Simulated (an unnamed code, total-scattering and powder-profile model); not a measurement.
# Cell from a noisy scan: CaTi

Simulated profile: kinematic lines, pseudo-Voigt shape with a Gaussian part from the instrument and a Lorentzian part 0.9λ/(D cos θ) + 4ε tan θ from the sample; no absorption or asymmetry.

Set-up: Cu Kα1+Kα2 X-rays, λ = 1.5406 Å (Kα1); 5° to 70° in steps of 0.01°; instrument width H² = U tan²θ + V tan θ + W with U = 0.00334, V = -0.00233, W = 0.00632 deg²; strongest peak 30000 counts, Poisson noise, background 1 % of it at low angle. The phase is pure CaTi. A made-up structure: cell and coordinates come from a PBE relaxation of a made-up starting structure. Peaks picked from the smoothed scan:

```tsv
2θ (°)	height	FWHM (°)
8.524	50.9	0.106
17.091	1.7	0.120
25.755	17.9	0.135
29.154	4.0	0.142
32.829	100.0	0.153
34.565	7.8	0.156
38.264	17.3	0.164
39.746	34.8	0.172
40.720	2.9	0.173
43.584	4.3	0.184
44.928	0.7	0.200
47.958	9.1	0.131
48.078	5.3	0.034
52.501	15.4	0.111
52.644	8.2	0.046
53.666	6.7	0.112
53.810	3.6	0.056
57.462	9.6	0.111
57.613	4.9	0.059
58.207	0.8	0.105
60.451	5.1	0.110
60.617	2.7	0.066
62.641	2.5	0.104
62.811	1.4	0.070
63.984	3.2	0.110
64.163	1.7	0.064
67.775	15.1	0.112
67.965	8.0	0.078
68.811	2.9	0.105
69.016	1.4	0.078
69.881	2.2	0.096
```

Picked widths are read at half the prominence, so those of peaks with close neighbours or at the end of the range are artefacts. Some picked peaks are Kα2 partners.

**Task.** Index the well-separated peaks and refine the cell.

On tetragonal axes (1/d² = (h² + k²)/a² + l²/c²) the peaks free of neighbours at other d are 8.524° = 001, 25.755° = 003, 29.154° = 101, 32.829° = 102, 34.565° = 004, 38.264° = 103, 39.746° = 110, 40.720° = 111, 47.958° = 113, 52.501° = 105, 53.666° = 114, 57.462° = 200, 60.451° = 115, 62.641° = 007, 63.984° = 203, 67.775° = 212, 68.811° = 204. Least squares on the picked positions gives a = 3.2049 Å, c = 10.3725 Å, r.m.s. 0.0051° in 2θ. The other picked peaks are weak, overlap or lie at the end of the range, and are left out of the fit. Where Kα1 and Kα2 aren't resolved the maximum lies above the Kα1 position, which biases the cell low.

The simulation used a = 3.2050 Å, c = 10.3731 Å in P4/nmm, with crystallites of 200 nm; 24 lines above 0.2 % of the strongest lie in the range and 31 maxima were picked. The fitted edges miss the true ones by up to 0.0006 Å.

In the true structure no condition holds for general hkl: the lattice is primitive. Further conditions: hk0: h+k=2n (conditions on zones mark glide planes, those on rows screw axes). Absences alone leave P4/n and P4/nmm; intensities must choose among them.

Cost of the run (unnamed code, cell relaxation, PBE, CaTi, 4 atoms, k-mesh 8×8×3, cutoff 420 eV): 8.8 s of wall time on 4 threads of Arm Neoverse V2, shared host.

[Logs are printed without paths, hosts, clocks, repeated set-up lines and the standing remarks that a program may print on its own settings, such as how far it seeks lower states.]

[A formula made up here can match a known compound.]
